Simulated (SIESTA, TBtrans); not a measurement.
# Transport through 9 atomic layers of Si(001), Si-terminated, between Fe(100) leads (relaxed at zero bias, lead layers held), part 2 of 3

Aim: how much does the transmission of 9 atomic layers of Si(001), Si-terminated, between Fe(100) leads (relaxed at zero bias, lead layers held) hang on the level of theory, and what does each level cost? The current runs along the third cell vector; the first and last atoms are layers of the leads.

SIESTA 5.4.2 and TBtrans 5.4.2; PBE, numerical atomic orbitals (DZP), PseudoDojo norm-conserving files converted to PSML; other levels are named step by step (the session's first sound run).

So far. Step 2 (Relaxation with the leads held): The path lists 10 of the run's 11 geometries; the energy of the last one is missing from the table. From the first geometry to the last the energy changes by -0.387 eV. Step 3 (One principal layer of the lead): SIESTA lists orbital radii in bohr. The longest on the lead's atoms, 6.58 bohr, is 3.48 Å, so two such orbitals overlap up to 6.96 Å; the nearest atoms of layers two apart are 10.11 Å apart.

## Step 4: Self-consistent junction, 0 V, case PBE, DZP, periodic

This step: PBE, numerical atomic orbitals (DZP), PseudoDojo norm-conserving files converted to PSML; periodic run of the junction (SIESTA 5.4.2).

System of this step: 9 atomic layers of Si(001), Si-terminated, between Fe(100) leads as built, then relaxed. The cell holds 43 atoms: 34 Fe and 9 Si. Its edges and angles: a = 4.002 Å, b = 4.002 Å, c = 36.268 Å, α = 90.0°, β = 90.0°, γ = 90.0°. Regions: left electrode layer, 12 atoms (12 Fe); scattering region, 19 atoms (10 Fe and 9 Si); right electrode layer, 12 atoms (12 Fe). The structure's axis is c.

The junction runs as a periodic cell, and its Hamiltonian is saved for the transmission.

DEV.fdf

```
SystemLabel DEV
NumberOfAtoms 43
NumberOfSpecies 2
%block ChemicalSpeciesLabel
  1 26 Fe
  2 14 Si
%endblock ChemicalSpeciesLabel
LatticeConstant 1.0 Ang
%block LatticeVectors
  4.002224 0.000000 0.000000
  0.000000 4.002224 0.000000
  0.000000 0.000000 36.268281
%endblock LatticeVectors
AtomicCoordinatesFormat Ang
%block AtomicCoordinatesAndAtomicSpecies
  0.000000 0.000000 0.707500 1
  2.001112 2.001112 0.707500 1
  2.001112 0.000000 2.122500 1
  0.000000 2.001112 2.122500 1
  0.000000 0.000000 3.537500 1
  2.001112 2.001112 3.537500 1
  2.001112 0.000000 4.952500 1
  0.000000 2.001112 4.952500 1
  0.000000 0.000000 6.367500 1
  2.001112 2.001112 6.367500 1
  2.001112 0.000000 7.782500 1
  0.000000 2.001112 7.782500 1
  0.000000 -0.000000 9.240113 1
  2.001112 2.001112 9.232642 1
  2.001112 0.000000 10.722286 1
  -0.000000 2.001112 10.635114 1
  0.000000 0.000000 11.954110 2
  2.001112 0.000000 13.354221 2
  2.001112 2.001112 14.704532 2
  -0.000000 2.001112 16.067855 2
  0.000000 0.000000 17.426797 2
  2.001112 -0.000000 18.785738 2
  2.001112 2.001112 20.149070 2
  -0.000000 2.001112 21.498312 2
  0.000000 -0.000000 22.897435 2
  2.001112 0.000000 24.214822 1
  0.000000 2.001112 24.123878 1
  -0.000000 0.000000 25.594477 1
  2.001112 2.001112 25.616057 1
  2.001112 0.000000 27.037742 1
  0.000000 2.001112 27.042584 1
  0.000000 0.000000 28.485781 1
  2.001112 2.001112 28.485781 1
  2.001112 0.000000 29.900781 1
  0.000000 2.001112 29.900781 1
  0.000000 0.000000 31.315781 1
  2.001112 2.001112 31.315781 1
  2.001112 0.000000 32.730781 1
  0.000000 2.001112 32.730781 1
  0.000000 0.000000 34.145781 1
  2.001112 2.001112 34.145781 1
  2.001112 0.000000 35.560781 1
  0.000000 2.001112 35.560781 1
%endblock AtomicCoordinatesAndAtomicSpecies
%block DM.InitSpin
  1 2.50
  2 2.50
  3 2.50
  4 2.50
  5 2.50
  6 2.50
  7 2.50
  8 2.50
  9 2.50
  10 2.50
  11 2.50
  12 2.50
  13 2.50
  14 2.50
  15 2.50
  16 2.50
  26 2.50
  27 2.50
  28 2.50
  29 2.50
  30 2.50
  31 2.50
  32 2.50
  33 2.50
  34 2.50
  35 2.50
  36 2.50
  37 2.50
  38 2.50
  39 2.50
  40 2.50
  41 2.50
  42 2.50
  43 2.50
%endblock DM.InitSpin
XC.Functional GGA
XC.Authors PBE
PAO.BasisSize DZP
PAO.EnergyShift 0.01 Ry
PAO.SplitNorm 0.15
Mesh.Cutoff 300 Ry
ElectronicTemperature 300 K
Spin polarized
MaxSCFIterations 200
SCF.MustConverge true
SCF.DM.Tolerance 0.0001
SCF.H.Tolerance 0.001 eV
SCF.Mixer.Method Pulay
SCF.Mixer.Weight 0.05
SCF.Mixer.History 10
WriteMullikenPop 1
%block kgrid.MonkhorstPack
  6 0 0 0.0
  0 6 0 0.0
  0 0 2 0.0
%endblock kgrid.MonkhorstPack
%block TS.Elecs
  Left
  Right
%endblock TS.Elecs
%block TS.Elec.Left
  HS ELEC.TSHS
  DM-init bulk
  chemical-potential Left
  semi-inf-direction -A3
  electrode-position 1
  bulk true
  Eta 0.0001 eV
  Out-of-core true
  tbt.Out-of-core false
%endblock TS.Elec.Left
%block TS.Elec.Right
  HS ELEC.TSHS
  DM-init bulk
  chemical-potential Right
  semi-inf-direction +A3
  electrode-position end -1
  bulk true
  Eta 0.0001 eV
  Out-of-core true
  tbt.Out-of-core false
%endblock TS.Elec.Right
%block TS.ChemPots
  Left
  Right
%endblock TS.ChemPots
%block TS.ChemPot.Left
  mu V/2
  contour.eq
    begin
      C-Left
      T-Left
    end
%endblock TS.ChemPot.Left
%block TS.Contour.C-Left
  part circle
  from -110.0 eV + V/2 to -10 kT + V/2
  points 40
  method g-legendre
%endblock TS.Contour.C-Left
%block TS.Contour.T-Left
  part tail
  from prev to inf
  points 10
  method g-fermi
%endblock TS.Contour.T-Left
%block TS.ChemPot.Right
  mu -V/2
  contour.eq
    begin
      C-Right
      T-Right
    end
%endblock TS.ChemPot.Right
%block TS.Contour.C-Right
  part circle
  from -110.0 eV - V/2 to -10 kT - V/2
  points 40
  method g-legendre
%endblock TS.Contour.C-Right
%block TS.Contour.T-Right
  part tail
  from prev to inf
  points 10
  method g-fermi
%endblock TS.Contour.T-Right
TS.Elecs.Neglect.Principal true
TS.Contours.Eq.Pole 2.5 eV
%block TS.Contours.nEq
  neq
%endblock TS.Contours.nEq
%block TS.Contour.nEq.neq
  part line
  from -|V|/2 - 5 kT to |V|/2 + 5 kT
  delta 0.02 eV
  method mid-rule
%endblock TS.Contour.nEq.neq
Diag.ParallelOverK true
SaveElectrostaticPotential true
DM.UseSaveDM true
SolutionMethod diagon
TS.HS.Save true
```

Command:

```sh
$ OMP_NUM_THREADS=1 mpirun -n 4 siesta DEV.fdf > periodic.scf0.out
```

What it wrote:

```text
[set-up: chosen lines alone; mixer, timer, moment and ruler lines and repeats of a warning are left out throughout]
                           *  WELCOME TO SIESTA  *
reinit: Reading from file DEV.fdf
reinit: System Label: DEV
Semicore shell(s) with  8 electrons included in the valence for Fe
# WARNING: This information might be incomplete!
siesta: System type = bulk
initatomlists: Number of atoms, orbitals, and projectors:     43   763   774
redata: Spin configuration                          = collinear
redata: Mesh Cutoff                                 =   300.0000 Ry
redata: Max. number of SCF Iter                     =      200
Total number of electrons:   580.000000
siesta: k-grid: Number of k-points = 46
Attempting to read DM from file... Failed...
InitMesh: MESH = 48 x 48 x 384 = 884736
InitMesh: Mesh cutoff (required, used) =   300.000   309.821 Ry
[...]
iscf     Eharris(eV)        E_KS(eV)     FreeEng(eV)     dDmax    Ef(eV) dHmax(eV)
   scf:    1  -114811.845415  -116287.832073  -116287.931872  0.700751 -2.401726153.294996
   scf:    2   123719.124977   -40260.125101   -40260.189362  0.970150 -4.464497**********
   scf:    3   -78053.989765  -113352.367962  -113352.465774  1.004009 -3.173182440.858350
   scf:    4  -116719.854923  -116598.505135  -116598.586183  0.521740 -3.226645106.962315
   scf:    5  -115803.591191  -116503.330274  -116503.411282  0.197360 -3.320218151.236622
   scf:    6  -116903.121442  -116891.527310  -116891.602837  0.140718 -3.377994 20.513139
   scf:    7  -116859.931769  -116895.091134  -116895.176226  0.149477 -3.538673 36.310505
   scf:    8  -116875.546485  -116911.554999  -116911.651836  0.159868 -3.896600 30.838389
   scf:    9  -116956.842885  -116947.981001  -116948.079979  0.131408 -4.380347  9.997201
   scf:   10  -116959.300541  -116957.957469  -116958.061530  0.039474 -4.426769  6.868609
   scf:   11  -116954.346313  -116957.887585  -116957.993943  0.040968 -4.511798  8.652805
   scf:   12  -116960.374819  -116960.226543  -116960.332953  0.021789 -4.539409  4.431893
[... 49 further cycles ...]
   scf:   62  -116961.128990  -116961.128946  -116961.234193  0.000686 -4.578478  0.004576
   scf:   63  -116961.128991  -116961.128968  -116961.234206  0.000292 -4.578273  0.004416
   scf:   64  -116961.129020  -116961.128992  -116961.234214  0.000523 -4.578045  0.003643
   scf:   65  -116961.129026  -116961.129008  -116961.234217  0.000403 -4.577893  0.003005
   scf:   66  -116961.128986  -116961.128996  -116961.234218  0.000469 -4.577985  0.002148
   scf:   67  -116961.129002  -116961.128999  -116961.234219  0.000069 -4.577960  0.002255
   scf:   68  -116961.129013  -116961.129006  -116961.234221  0.000152 -4.577915  0.002336
   scf:   69  -116961.129008  -116961.129007  -116961.234221  0.000036 -4.577911  0.002403
   scf:   70  -116961.129004  -116961.129005  -116961.234222  0.000128 -4.577964  0.002237
   scf:   71  -116961.129002  -116961.129004  -116961.234221  0.000074 -4.577984  0.003401
   scf:   72  -116961.129021  -116961.129012  -116961.234223  0.000182 -4.577921  0.001025
   scf:   73  -116961.129013  -116961.129012  -116961.234223  0.000008 -4.577932  0.000946
SCF Convergence by DM+H criterion
max |DM_out - DM_in|         :     0.0000076125
max |H_out - H_in|      (eV) :     0.0009460167
SCF cycle converged after 73 iterations
[...]
siesta: E_KS(eV) =          -116961.1290
[...]
Max    0.258211    constrained
[...]
[... cut ...]
[...]
siesta: Final energy (eV):
siesta:  Band Struct. =  -20098.426666
siesta:       Kinetic =   53686.767045
siesta:       Hartree =  456799.617557
siesta:         Edftu =       0.000000
siesta:       Eso     =       0.000000
siesta:    Ext. field =       0.000000
siesta:         Exch. =  -15896.257192
siesta:         Corr. =    -937.759098
siesta:     Bulk bias =       0.000000
siesta:   Exch.-corr. =  -16834.016290
siesta:  Ion-electron = -970468.032598
siesta:       Ion-ion =  359854.535274
siesta:       Ekinion =       0.000000
siesta: D3 dispersion =       0.000000
siesta:         Total = -116961.129012
siesta:         Fermi =      -4.577932
[...]
WARNING: BASIS_ENTHALPY and BASIS_HARRIS_ENTHALPY files are deprecated. They will be removed in future releases.
[...]
Job completed
Job completed
```

Wall time 33 min (4 MPI ranks of AMD EPYC 7R13 (Zen 3), shared host); peak memory 1.8 GiB.

Numbers from this step:

```
free energy  : -116961.2342 eV
Fermi energy : -4.578 eV
orbitals     : 763
```

Mulliken moment by element, in μB:

| element | atoms | mean | spread (r.m.s.) | least | largest |
| --- | --- | --- | --- | --- | --- |
| Fe | 34 | 2.29 | 0.09 | 2.21 | 2.49 |
| Si | 9 | -0.04 | 0.08 | -0.20 | 0.02 |

The atoms farthest from the mean of their element:

| atom | x, y, z (Å) | Mulliken moment (μB) |
| --- | --- | --- |
| Fe13 | 0.00, 0.00, 9.24 | 2.49 |
| Fe28 | 0.00, 0.00, 25.59 | 2.47 |
| Fe16 | 0.00, 2.00, 10.64 | 2.45 |
| Si25 | 0.00, 0.00, 22.90 | -0.20 |
| Si17 | 0.00, 0.00, 11.95 | -0.19 |
| Fe26 | 2.00, 0.00, 24.21 | 2.44 |
| Fe14 | 2.00, 2.00, 9.23 | 2.41 |
| Fe30 | 2.00, 0.00, 27.04 | 2.40 |

This run is periodic; the leads' self-energies come in only at the next step.

## Step 5: Transmission at zero bias, case PBE, DZP, periodic

This step: PBE, numerical atomic orbitals (DZP), PseudoDojo norm-conserving files converted to PSML; Hamiltonian of the periodic cell between leads' self-energies (TBtrans 5.4.2).

T(E) comes from the Green function of the saved Hamiltonian with both leads attached, energy by energy.

TBT.fdf

```
TS.Voltage 0 eV
TBT.HS DEV.TSHS
%block TBT.k
  12 0 0 0.0
  0 12 0 0.0
  0 0 1 0.0
%endblock TBT.k
%block TBT.Contour.line
  from -1.02 eV to 1.02 eV
  delta 0.04 eV
  method mid-rule
%endblock TBT.Contour.line
TBT.T.Bulk true
TBT.DOS.Gf true
TBT.T.Eig 0
TBT.Elecs.Eta 0.0001 eV
%include DEV.fdf
```

Command:

```sh
$ OMP_NUM_THREADS=1 mpirun -n 4 tbtrans TBT.fdf > periodic.tbt0.out
```

What it wrote:

```text
[set-up: chosen lines alone; mixer, timer, moment and ruler lines and repeats of a warning are left out throughout]
                           *  WELCOME TO TBtrans  *
reinit: Reading from file TBT.fdf
reinit: System Label: DEV
tbt: Number of transport k-points = 74
tbt: Electronic temperature (reference)             =  300.0000 K
tbt: No applied bias
tbt:           >> Electrodes <<
tbt: >> Left
tbt:   Chemical shift                               =    0.000000 eV
tbt:   Electronic temperature                       =  300.000000 K
tbt:   Electrode self-energy imaginary Eta          =  0.1000E-03 eV
tbt: >> Right
tbt:   Chemical shift                               =    0.000000 eV
tbt:   Electronic temperature                       =  300.000000 K
tbt:   Electrode self-energy imaginary Eta          =  0.1000E-03 eV
ts:              >> TBtrans contour <<
 Left principal cell is perfect!
 Right principal cell is perfect!
Region (19): [A]-device
  [ 13 -- 31 ]
  [ 1 -- 12 ]
  [ 13 -- 19 ]
  [ 32 -- 43 ]
  [ 25 -- 31 ]
Region (3): [TRI] device region
tbt: [memory] sum of electrode and sparse: 20.926 MB
tbt: Estimated file size of DEV.TBT_UP.nc: 11.038 MB
[...]
Currents (ensure entire Fermi function window):
Left -> Right, V [V] / I [A]:  0.00000     V /  0.00000     A
Left -> Right, V [V] / P [W]:  0.00000     V /  0.00000     W
[...]
tbt: Estimated file size of DEV.TBT_DN.nc: 11.038 MB
[...]
Currents (ensure entire Fermi function window):
Left -> Right, V [V] / I [A]:  0.00000     V /  0.00000     A
Left -> Right, V [V] / P [W]:  0.00000     V /  0.00000     W
```

Run time: 19 min. Hardware: 4 MPI ranks; peak memory 0.39 GiB.

This step gave:

* transmission of spin up: 0.09165
* transmission of spin down: 0.1396
* open channels, spin up: 4.037
* open channels, spin down: 1.735
* conductance: 0.1066 G₀
* conductance per area: 5.16e13 S/m²

Each spin. Table of transmission by energy, zero at the Fermi level:

| energy (eV) | up | down |
| --- | --- | --- |
| -1.000 | 0.228 | 0.320 |
| -0.920 | 0.255 | 0.274 |
| -0.880 | 0.246 | 0.251 |
| -0.800 | 0.206 | 0.206 |
| -0.720 | 0.194 | 0.165 |
| -0.640 | 0.164 | 0.136 |
| -0.600 | 0.155 | 0.112 |
| -0.520 | 0.148 | 0.0965 |
| -0.440 | 0.135 | 0.0784 |
| -0.360 | 0.117 | 0.0761 |
| -0.320 | 0.124 | 0.0720 |
| -0.240 | 0.111 | 0.0504 |
| -0.160 | 0.112 | 0.0639 |
| -0.120 | 0.111 | 0.0611 |
| -0.040 | 0.0876 | 0.116 |
| 0.000 | 0.0916 | 0.140 |
| 0.040 | 0.0931 | 0.129 |
| 0.120 | 0.0642 | 0.0751 |
| 0.160 | 0.0780 | 0.0777 |
| 0.240 | 0.0561 | 0.0307 |
| 0.320 | 0.0599 | 0.0359 |
| 0.360 | 0.0567 | 0.00844 |
| 0.400 | 0.0725 | 0.0113 |
| 0.440 | 0.0652 | 0.0244 |
| 0.520 | 0.0619 | 0.0346 |
| 0.600 | 0.0634 | 0.0691 |
| 0.640 | 0.0884 | 0.0529 |
| 0.720 | 0.0660 | 0.0400 |
| 0.800 | 0.0751 | 0.0229 |
| 0.880 | 0.0957 | 0.0266 |
| 0.920 | 0.109 | 0.0321 |
| 1.000 | 0.109 | 0.0463 |

At the mean Fermi level; k in fractions of b1, b2. Transmission by k, spin up, the first 40 of 74 rows:

| k1 | k2 | weight | t |
| --- | --- | --- | --- |
| -0.4167 | 0 | 0.01389 | 0.07137 |
| -0.3333 | 0 | 0.01389 | 0.09877 |
| -0.25 | 0 | 0.01389 | 0.1424 |
| -0.1667 | 0 | 0.01389 | 0.1348 |
| -0.08333 | 0 | 0.01389 | 0.4487 |
| 0 | 0 | 0.006944 | 0.6559 |
| 0.5 | 0 | 0.006944 | 0.07534 |
| -0.4167 | 0.08333 | 0.01389 | 0.04059 |
| -0.3333 | 0.08333 | 0.01389 | 0.06521 |
| -0.25 | 0.08333 | 0.01389 | 0.0978 |
| -0.1667 | 0.08333 | 0.01389 | 0.3404 |
| -0.08333 | 0.08333 | 0.01389 | 0.4249 |
| 0 | 0.08333 | 0.01389 | 0.4445 |
| 0.08333 | 0.08333 | 0.01389 | 0.4249 |
| 0.1667 | 0.08333 | 0.01389 | 0.3404 |
| 0.25 | 0.08333 | 0.01389 | 0.0978 |
| 0.3333 | 0.08333 | 0.01389 | 0.06521 |
| 0.4167 | 0.08333 | 0.01389 | 0.04059 |
| 0.5 | 0.08333 | 0.01389 | 0.02851 |
| -0.4167 | 0.1667 | 0.01389 | 8.88e-4 |
| -0.3333 | 0.1667 | 0.01389 | 0.004715 |
| -0.25 | 0.1667 | 0.01389 | 0.01962 |
| -0.1667 | 0.1667 | 0.01389 | 0.05362 |
| -0.08333 | 0.1667 | 0.01389 | 0.332 |
| 0 | 0.1667 | 0.01389 | 0.1416 |
| 0.08333 | 0.1667 | 0.01389 | 0.332 |
| 0.1667 | 0.1667 | 0.01389 | 0.05362 |
| 0.25 | 0.1667 | 0.01389 | 0.01962 |
| 0.3333 | 0.1667 | 0.01389 | 0.004715 |
| 0.4167 | 0.1667 | 0.01389 | 8.88e-4 |
| 0.5 | 0.1667 | 0.01389 | 8.09e-4 |
| -0.4167 | 0.25 | 0.01389 | 0.007824 |
| -0.3333 | 0.25 | 0.01389 | 0.005144 |
| -0.25 | 0.25 | 0.01389 | 0.06395 |
| -0.1667 | 0.25 | 0.01389 | 0.01973 |
| -0.08333 | 0.25 | 0.01389 | 0.1157 |
| 0 | 0.25 | 0.01389 | 0.1914 |
| 0.08333 | 0.25 | 0.01389 | 0.1157 |
| 0.1667 | 0.25 | 0.01389 | 0.01973 |
| 0.25 | 0.25 | 0.01389 | 0.06395 |

Mulliken DOS an atom, spin up over height of the atomic layer and energy from the Fermi level.

Ten even steps from '0' (0.03 states/eV) to '9' (4.59 states/eV), each cell a mean:
```
20000000000014
20000000000013
30000000000014
10000000000015
10000000000004
10000000000003
20000000000004
30000000000006
30000000000004
30000000000002
30000000000003
20000000000013
20000000000013
31000000000013
41000000000113
72000000000123
71000000000123
41000000000124
52000000000124
72000000000123
73000000000234
93000000000245
```
Columns: height of the atomic layer (Å) from 9.24 to 27.0 (not evenly spaced); rows upwards: energy from the Fermi level (eV) from -1 to 1.

At the mean Fermi level; k in fractions of b1, b2. Transmission by k, spin down, the first 40 of 74 rows:

| k1 | k2 | weight | t |
| --- | --- | --- | --- |
| -0.4167 | 0 | 0.01389 | 0.03119 |
| -0.3333 | 0 | 0.01389 | 0.4478 |
| -0.25 | 0 | 0.01389 | 0.5718 |
| -0.1667 | 0 | 0.01389 | 0.3102 |
| -0.08333 | 0 | 0.01389 | 0.2421 |
| 0 | 0 | 0.006944 | 0.142 |
| 0.5 | 0 | 0.006944 | 0.1248 |
| -0.4167 | 0.08333 | 0.01389 | 0.01993 |
| -0.3333 | 0.08333 | 0.01389 | 0.05363 |
| -0.25 | 0.08333 | 0.01389 | 0.02169 |
| -0.1667 | 0.08333 | 0.01389 | 0.1857 |
| -0.08333 | 0.08333 | 0.01389 | 0.1722 |
| 0 | 0.08333 | 0.01389 | 0.2611 |
| 0.08333 | 0.08333 | 0.01389 | 0.1722 |
| 0.1667 | 0.08333 | 0.01389 | 0.1857 |
| 0.25 | 0.08333 | 0.01389 | 0.02169 |
| 0.3333 | 0.08333 | 0.01389 | 0.05363 |
| 0.4167 | 0.08333 | 0.01389 | 0.01993 |
| 0.5 | 0.08333 | 0.01389 | 0.7992 |
| -0.4167 | 0.1667 | 0.01389 | 0.003143 |
| -0.3333 | 0.1667 | 0.01389 | 9.17e-4 |
| -0.25 | 0.1667 | 0.01389 | 0.2825 |
| -0.1667 | 0.1667 | 0.01389 | 0.1965 |
| -0.08333 | 0.1667 | 0.01389 | 0.3054 |
| 0 | 0.1667 | 0.01389 | 0.2768 |
| 0.08333 | 0.1667 | 0.01389 | 0.3054 |
| 0.1667 | 0.1667 | 0.01389 | 0.1965 |
| 0.25 | 0.1667 | 0.01389 | 0.2825 |
| 0.3333 | 0.1667 | 0.01389 | 9.17e-4 |
| 0.4167 | 0.1667 | 0.01389 | 0.003143 |
| 0.5 | 0.1667 | 0.01389 | 0.06056 |
| -0.4167 | 0.25 | 0.01389 | 8.42e-4 |
| -0.3333 | 0.25 | 0.01389 | 2.04e-4 |
| -0.25 | 0.25 | 0.01389 | 0.02839 |
| -0.1667 | 0.25 | 0.01389 | 0.2651 |
| -0.08333 | 0.25 | 0.01389 | 0.4874 |
| 0 | 0.25 | 0.01389 | 0.3871 |
| 0.08333 | 0.25 | 0.01389 | 0.4874 |
| 0.1667 | 0.25 | 0.01389 | 0.2651 |
| 0.25 | 0.25 | 0.01389 | 0.02839 |

Mulliken DOS an atom, spin down over height of the atomic layer and energy from the Fermi level.

Ten even steps from '0' (0.0 states/eV) to '9' (10.0 states/eV), each cell a mean:
```
21000000000002
92000000000015
00000000000003
00000000000000
10000000000000
00000000000000
31000000000000
10000000000000
10000000000000
21000000000000
11000000000100
12000000000200
11000000000000
00000000000000
10000000000001
10000000000001
10000000000001
10000000000001
10000000000001
11000000000012
11000000000012
11000000000112
```
Columns: height of the atomic layer (Å) from 9.24 to 27.0 (not evenly spaced); rows upwards: energy from the Fermi level (eV) from -1 to 1.

Each spin. Open channels of the lead against energy, zero at the Fermi level:

| energy (eV) | up | down |
| --- | --- | --- |
| -1.000 | 5.36 | 4.30 |
| -0.920 | 5.60 | 5.11 |
| -0.880 | 5.33 | 5.26 |
| -0.800 | 5.14 | 5.37 |
| -0.720 | 4.79 | 5.26 |
| -0.640 | 4.62 | 4.96 |
| -0.600 | 4.65 | 4.98 |
| -0.520 | 4.62 | 4.15 |
| -0.440 | 4.48 | 4.02 |
| -0.360 | 4.62 | 3.49 |
| -0.320 | 4.40 | 3.27 |
| -0.240 | 4.23 | 2.40 |
| -0.160 | 4.06 | 2.04 |
| -0.120 | 4.20 | 1.93 |
| -0.040 | 4.15 | 1.73 |
| 0.000 | 4.04 | 1.73 |
| 0.040 | 3.92 | 1.73 |
| 0.120 | 3.10 | 1.73 |
| 0.160 | 2.96 | 1.68 |
| 0.240 | 2.46 | 1.57 |
| 0.320 | 2.08 | 1.40 |
| 0.360 | 2.01 | 1.57 |
| 0.440 | 1.98 | 1.79 |
| 0.520 | 2.08 | 1.91 |
| 0.600 | 2.13 | 1.83 |
| 0.640 | 2.13 | 2.00 |
| 0.720 | 2.19 | 2.19 |
| 0.800 | 2.19 | 2.52 |
| 0.880 | 2.27 | 3.16 |
| 0.920 | 2.27 | 3.36 |
| 1.000 | 2.27 | 3.75 |

Each spin; device region. The density of states by energy, zero at the Fermi level; read off at these points; values in states/eV:

| energy (eV) | up | down |
| --- | --- | --- |
| -1.000 | 25.8 | 15.6 |
| -0.960 | 26.3 | 18.4 |
| -0.880 | 19.7 | 15.5 |
| -0.840 | 21.5 | 15.1 |
| -0.800 | 18.5 | 14.8 |
| -0.720 | 16.3 | 14.1 |
| -0.680 | 14.6 | 14.1 |
| -0.640 | 17.6 | 12.9 |
| -0.560 | 12.9 | 11.6 |
| -0.520 | 13.5 | 10.9 |
| -0.480 | 20.0 | 10.1 |
| -0.440 | 18.6 | 9.70 |
| -0.400 | 16.4 | 9.24 |
| -0.360 | 13.8 | 9.32 |
| -0.280 | 11.1 | 8.75 |
| -0.240 | 11.9 | 6.62 |
| -0.200 | 9.55 | 6.31 |
| -0.120 | 9.28 | 13.6 |
| -0.080 | 9.91 | 12.7 |
| -0.040 | 8.85 | 18.7 |
| 0.000 | 8.68 | 17.1 |
| 0.040 | 10.0 | 11.0 |
| 0.080 | 8.65 | 9.90 |
| 0.120 | 7.93 | 12.9 |
| 0.200 | 9.85 | 10.5 |
| 0.240 | 9.37 | 7.85 |
| 0.280 | 11.2 | 8.69 |
| 0.320 | 14.5 | 6.69 |
| 0.360 | 10.5 | 9.92 |
| 0.400 | 9.09 | 8.11 |
| 0.440 | 8.39 | 16.6 |
| 0.520 | 7.44 | 6.45 |
| 0.560 | 7.33 | 7.13 |
| 0.640 | 9.74 | 7.03 |
| 0.680 | 10.9 | 5.91 |
| 0.720 | 10.3 | 6.16 |
| 0.760 | 12.7 | 6.72 |
| 0.800 | 8.71 | 7.34 |
| 0.840 | 8.53 | 56.4 |
| 0.880 | 8.77 | 52.2 |
| 0.960 | 9.64 | 15.1 |
| 1.000 | 9.82 | 14.5 |

The conductance is 0.107 G0. The layers next to the electrodes carry up to 3.0 times the density of states of their neighbours, as a mean over the energy window, which a clean join to the bulk electrodes would not give, so these densities of states aren't the junction's own. In two junctions of this kind that were run again with their own Hamiltonian in the electrode layers, the excess vanished and the conductance moved by 4 and 5 % (one of them with a smaller broadening too); single k-points can move more. By hand: With G0 = 2e²/h = 77.48 µS, G = 0.107 × 77.48 µS = 8.26 µS, a resistance of 121 kΩ a cell. Per area that is a resistance of 0.0194 Ω µm².

(Part 2 of 3 ends here.)

[Logs are printed without paths, hosts, clocks, repeated set-up lines and the standing remarks that a program may print on its own settings, such as how far it seeks lower states.]

[Hosts, paths, dates, database ids (printed as entryN), source tags and the programs' standing remarks are cut or masked in the printed files.]

[The hand estimate by Mott's formula is printed only where it lies within 25 % of the full integral.]
